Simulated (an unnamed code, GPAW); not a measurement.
# Work function of 1T-ZrSe2 monolayer at several levels, part 2 of 4

Wanted: work functions and dipole of 1T-ZrSe2 monolayer, with the cost of each level. Where a layer proves gapped, the work function hangs on where the smearing puts the Fermi level, and the band edges take its place.

GPAW 26.7.0 and the unnamed code; unnamed-code plane waves; layer without images along its normal, relaxation of atoms and in-plane cell (the session's first sound run).

So far. Step 2 (Relaxing the atoms): The relaxation lowered the energy of the cell by 0.207 eV.

### 3. The slab's potential

The work function is the vacuum plateau of the electrostatic potential less the Fermi level; a dipole layer lets the two faces have plateaus of their own.

This step: GPAW, PAW setups; slab in vacuum (GPAW 26.7.0).

The cell differs from the one that the last finished run ended in (c 30.727 → 21.163 Å).

run.py

```python
import json
import numpy as np
from ase import Atoms
from gpaw import GPAW, PW

slab = Atoms(
    ['Se', 'Zr', 'Se'],
    positions=[
        [1.90006, 1.09700, 9.00000],
        [-0.00000, -0.00000, 10.58170],
        [-0.00000, 2.19400, 12.16339]],
    cell=[[3.80012, 0.0, -0.0], [-1.90006, 3.291, -0.0], [-0.0, -0.0, 21.1634]],
    pbc=[True, True, False])

slab.calc = GPAW(mode=PW(400), xc='PBE', kpts={'size': (9, 9, 1), 'gamma': True},
                 occupations={'name': 'fermi-dirac', 'width': 0.05}, nbands='140%',
                 convergence={'density': 1e-05}, maxiter=200,
                 poissonsolver={'dipolelayer': 'xy'},
                 symmetry={'tolerance': 1e-3}, txt='slab.txt')
result = {}
energy = slab.get_potential_energy()
fermi = slab.calc.get_fermi_level()
v = slab.calc.get_electrostatic_potential().mean((0, 1)) - fermi
n = slab.calc.get_pseudo_density().mean((0, 1))
L = slab.cell[2, 2]
z = np.arange(len(v)) * L / len(v)
low, high = slab.positions[:, 2].min(), slab.positions[:, 2].max()
below, above = np.interp([low - 6.8, high + 6.8], z, v)
slopes = [np.interp(x, z, np.gradient(v, z)) for x in (low - 6.8, high + 6.8)]
eps = np.array([[slab.calc.get_eigenvalues(k, s) for k in range(len(slab.calc.get_ibz_k_points()))]
                for s in range(slab.calc.get_number_of_spins())]) - fermi
top, bottom = eps[eps < 0].max(), eps[eps > 0].min()
dipole = slab.get_dipole_moment()[2]
print(f'energy {energy:.4f} eV, Fermi level {fermi:.4f} eV, dipole {dipole:.5f} e A')
print(f'potential 6.8 A off the faces, from the Fermi level: lower {below:.4f} eV, upper {above:.4f} eV')
print(f'slope of the potential there: lower {slopes[0]:.5f}, upper {slopes[1]:.5f} eV/A')
print(f'nearest levels on the mesh: {top:.4f} and {bottom:.4f} eV')
print('magnetic moment', round(slab.get_magnetic_moment(), 3))
result.update(energy=energy, fermi=fermi, dipole=dipole, below=below, above=above, slopes=slopes, edges=[top, bottom],
              z=z.tolist(), v=v.tolist(), n=n.tolist(), positions=slab.positions.tolist(),
              forces=slab.get_forces(apply_constraint=False).tolist(), moments=slab.get_magnetic_moments().tolist())
json.dump(result, open('result.json', 'w'))
```

Launch:

```sh
$ OMP_NUM_THREADS=1 OPENBLAS_NUM_THREADS=1 python run.py
```

What it wrote:

```text
energy -18.3942 eV, Fermi level -2.1287 eV, dipole 0.00008 e A
potential 6.8 A off the faces, from the Fermi level: lower 5.3970 eV, upper 5.3981 eV
slope of the potential there: lower -0.00002, upper 0.00002 eV/A
nearest levels on the mesh: -0.2355 and 0.2932 eV
magnetic moment 0.0
```

Numbers from this step:

```yaml
dipole_along_the_normal: 8.49e-5 e·Å
levels_nearest_the_fermi_level_on_the_mesh: -0.2355, 0.2932 eV from the Fermi level
upper_work_function: 5.398 eV
lower_work_function: 5.397 eV
upper_ionisation_energy: 5.634 eV
```

Table of electrostatic potential energy of an electron (without an applied field's), less the Fermi level, planar mean by z:

```
z (Å)  electrostatic potential energy of an electron (without an applied field's), less the Fermi level, planar mean (eV)
    0                                                                                                                5.40
    1                                                                                                                5.40
    2                                                                                                                5.40
    3                                                                                                                5.40
    4                                                                                                                5.40
    5                                                                                                                5.40
    6                                                                                                                5.39
    7                                                                                                                5.30
    8                                                                                                                3.34
    9                                                                                                               -14.3
   10                                                                                                               -7.27
   11                                                                                                               -10.2
   12                                                                                                               -13.1
   13                                                                                                                2.03
   14                                                                                                                5.24
   15                                                                                                                5.39
   16                                                                                                                5.40
   17                                                                                                                5.40
   18                                                                                                                5.40
   19                                                                                                                5.40
   20                                                                                                                5.40
   21                                                                                                                5.40
```

The pseudo valence density, planar mean oscillates, so the rows of the table below give means over windows of 1 Å about each position, cut where the curve ends. Its maxima inside the range that stand out by 2 % of the span (Å: e/Å³): 8.6: 0.302, 9.5: 0.366, 10.6: 0.870, 11.7: 0.366, 12.5: 0.302. Its minima: 9.1: 0.199, 9.7: 0.348, 11.4: 0.348, 12.1: 0.199.

Pseudo valence density, planar mean against z; means over each step:

```
z (Å)  pseudo valence density, planar mean (e/Å³)
    5                                      1.9e-5
    6                                      3.6e-4
    7                                     0.00774
    8                                       0.122
    9                                       0.272
   10                                       0.492
   11                                       0.565
   12                                       0.285
   13                                       0.161
   14                                      0.0129
   15                                      5.9e-4
   16                                      3.0e-5
```

The layer is gapped, so the Fermi level lies somewhere inside the gap, set by smearing and numerics, and these work functions are no property of the material; the band edges below the vacuum level are. The potential is flat to 2.3e-5 eV/Å where it is read, so the vacuum is wide enough. The geometry is the other program's minimum; here the largest force on a free atom is 0.026 eV/Å.

### 4. Self-consistent run: xc = "vdW-DF2"

The same geometry under vdW-DF2, to see how far the functional moves the levels against the vacuum (the van der Waals functionals take revPBE setups).

run.py: that of step 3 with these lines changed.

```diff
@@ -14,3 +14,3 @@
 
-slab.calc = GPAW(mode=PW(400), xc='PBE', kpts={'size': (9, 9, 1), 'gamma': True},
+slab.calc = GPAW(mode=PW(400), xc='vdW-DF2', kpts={'size': (9, 9, 1), 'gamma': True},
                  occupations={'name': 'fermi-dirac', 'width': 0.05}, nbands='140%',
```

What it wrote:

```text
energy -229.0012 eV, Fermi level -2.3163 eV, dipole 0.00008 e A
potential 6.8 A off the faces, from the Fermi level: lower 5.6945 eV, upper 5.6956 eV
slope of the potential there: lower -0.00003, upper 0.00003 eV/A
nearest levels on the mesh: -0.2735 and 0.3312 eV
magnetic moment 0.0
```

Numbers from this step:

- dipole along the normal: 8.40e-5 e·Å
- levels nearest the Fermi level on the mesh: -0.2735, 0.3312 eV from the Fermi level
- upper work function: 5.696 eV
- lower work function: 5.695 eV
- upper ionisation energy: 5.969 eV

Table of electrostatic potential energy of an electron (without an applied field's), less the Fermi level, planar mean by z:

```
z (Å)  electrostatic potential energy of an electron (without an applied field's), less the Fermi level, planar mean (eV)
  0.0                                                                                                                5.70
  0.5                                                                                                                5.69
  1.0                                                                                                                5.69
  1.5                                                                                                                5.69
  2.0                                                                                                                5.69
  2.5                                                                                                                5.69
  3.0                                                                                                                5.69
  3.5                                                                                                                5.69
  4.0                                                                                                                5.69
  4.5                                                                                                                5.69
  5.0                                                                                                                5.69
  5.5                                                                                                                5.69
  6.0                                                                                                                5.69
  6.5                                                                                                                5.66
  7.0                                                                                                                5.57
  7.5                                                                                                                5.16
  8.0                                                                                                                3.46
  8.5                                                                                                               -3.24
  9.0                                                                                                               -14.4
  9.5                                                                                                               -6.67
 10.0                                                                                                               -7.52
 10.5                                                                                                               -15.9
 11.0                                                                                                               -10.4
 11.5                                                                                                               -5.37
 12.0                                                                                                               -13.2
 12.5                                                                                                               -7.47
 13.0                                                                                                                2.12
 13.5                                                                                                                4.85
 14.0                                                                                                                5.49
 14.5                                                                                                                5.65
 15.0                                                                                                                5.68
 15.5                                                                                                                5.69
 16.0                                                                                                                5.69
 16.5                                                                                                                5.70
 17.0                                                                                                                5.70
 17.5                                                                                                                5.70
 18.0                                                                                                                5.70
 18.5                                                                                                                5.70
 19.0                                                                                                                5.70
 19.5                                                                                                                5.70
 20.0                                                                                                                5.70
 20.5                                                                                                                5.70
 21.0                                                                                                                5.70
```

Table of pseudo valence density, planar mean by z:

```
z (Å)  pseudo valence density, planar mean (e/Å³)
 0.00                                      1.2e-6
 0.65                                     -1.1e-6
 1.08                                     -1.1e-6
 1.73                                      1.3e-6
 2.16                                      1.3e-6
 2.81                                     -9.3e-7
 3.46                                      2.2e-6
 3.89                                      3.4e-6
 4.54                                      6.1e-6
 5.18                                      3.4e-5
 5.61                                      1.1e-4
 6.26                                      6.7e-4
 6.69                                     0.00234
 7.34                                      0.0154
 7.99                                      0.0963
 8.42                                       0.255
 9.07                                       0.199
 9.72                                       0.348
10.15                                       0.503
10.80                                       0.733
11.23                                       0.374
11.88                                       0.332
12.53                                       0.302
12.96                                       0.166
13.61                                      0.0288
14.25                                     0.00439
14.68                                     0.00125
15.33                                      1.9e-4
15.76                                      5.6e-5
16.41                                      1.3e-5
17.06                                      1.8e-6
17.49                                           0
18.14                                      1.7e-6
18.79                                     -1.1e-6
19.22                                     -1.1e-6
19.87                                      1.2e-6
20.30                                      1.2e-6
20.95                                     -1.1e-6
```

Force by atom:

```
atom  x (eV/Å)  y (eV/Å)  z (eV/Å)   size
 Se1     0.000     0.000    -0.552  0.552
 Zr2     0.000     0.000     0.000  0.000
 Se3     0.000     0.000     0.552  0.552
```

The highest filled level lies 0.274 eV under the Fermi level, so the ionisation energy from the upper face is 5.696 + 0.274 = 5.969 eV, against 5.634 eV in the base run.

### 5. OptPBE vdW: xc = "optPBE-vdW"

The same geometry under optPBE-vdW, to see how far the functional moves the levels against the vacuum (the van der Waals functionals take revPBE setups).

run.py: that of step 4 with these lines changed.

```diff
@@ -14,3 +14,3 @@
 
-slab.calc = GPAW(mode=PW(400), xc='vdW-DF2', kpts={'size': (9, 9, 1), 'gamma': True},
+slab.calc = GPAW(mode=PW(400), xc='optPBE-vdW', kpts={'size': (9, 9, 1), 'gamma': True},
                  occupations={'name': 'fermi-dirac', 'width': 0.05}, nbands='140%',
```

What it wrote:

```text
energy -55.1806 eV, Fermi level -2.2691 eV, dipole 0.00008 e A
potential 6.8 A off the faces, from the Fermi level: lower 5.5876 eV, upper 5.5887 eV
slope of the potential there: lower -0.00002, upper 0.00002 eV/A
nearest levels on the mesh: -0.2576 and 0.3152 eV
magnetic moment 0.0
```

Numbers from this step:

| Quantity | Value |
| --- | --- |
| dipole along the normal | 8.42e-5 e·Å |
| levels nearest the Fermi level on the mesh | -0.2576, 0.3152 eV from the Fermi level |
| upper work function | 5.589 eV |
| lower work function | 5.588 eV |
| upper ionisation energy | 5.846 eV |

The highest filled level lies 0.258 eV under the Fermi level, so the ionisation energy from the upper face is 5.589 + 0.258 = 5.846 eV, against 5.634 eV in the base run.

(Continued in part 3 of 4.)

[Logs are printed without paths, hosts, clocks, repeated set-up lines and the standing remarks that a program may print on its own settings, such as how far it seeks lower states.]

[Hosts, paths, dates, database ids (printed as entryN), source tags and the programs' standing remarks are cut or masked in the printed files.]
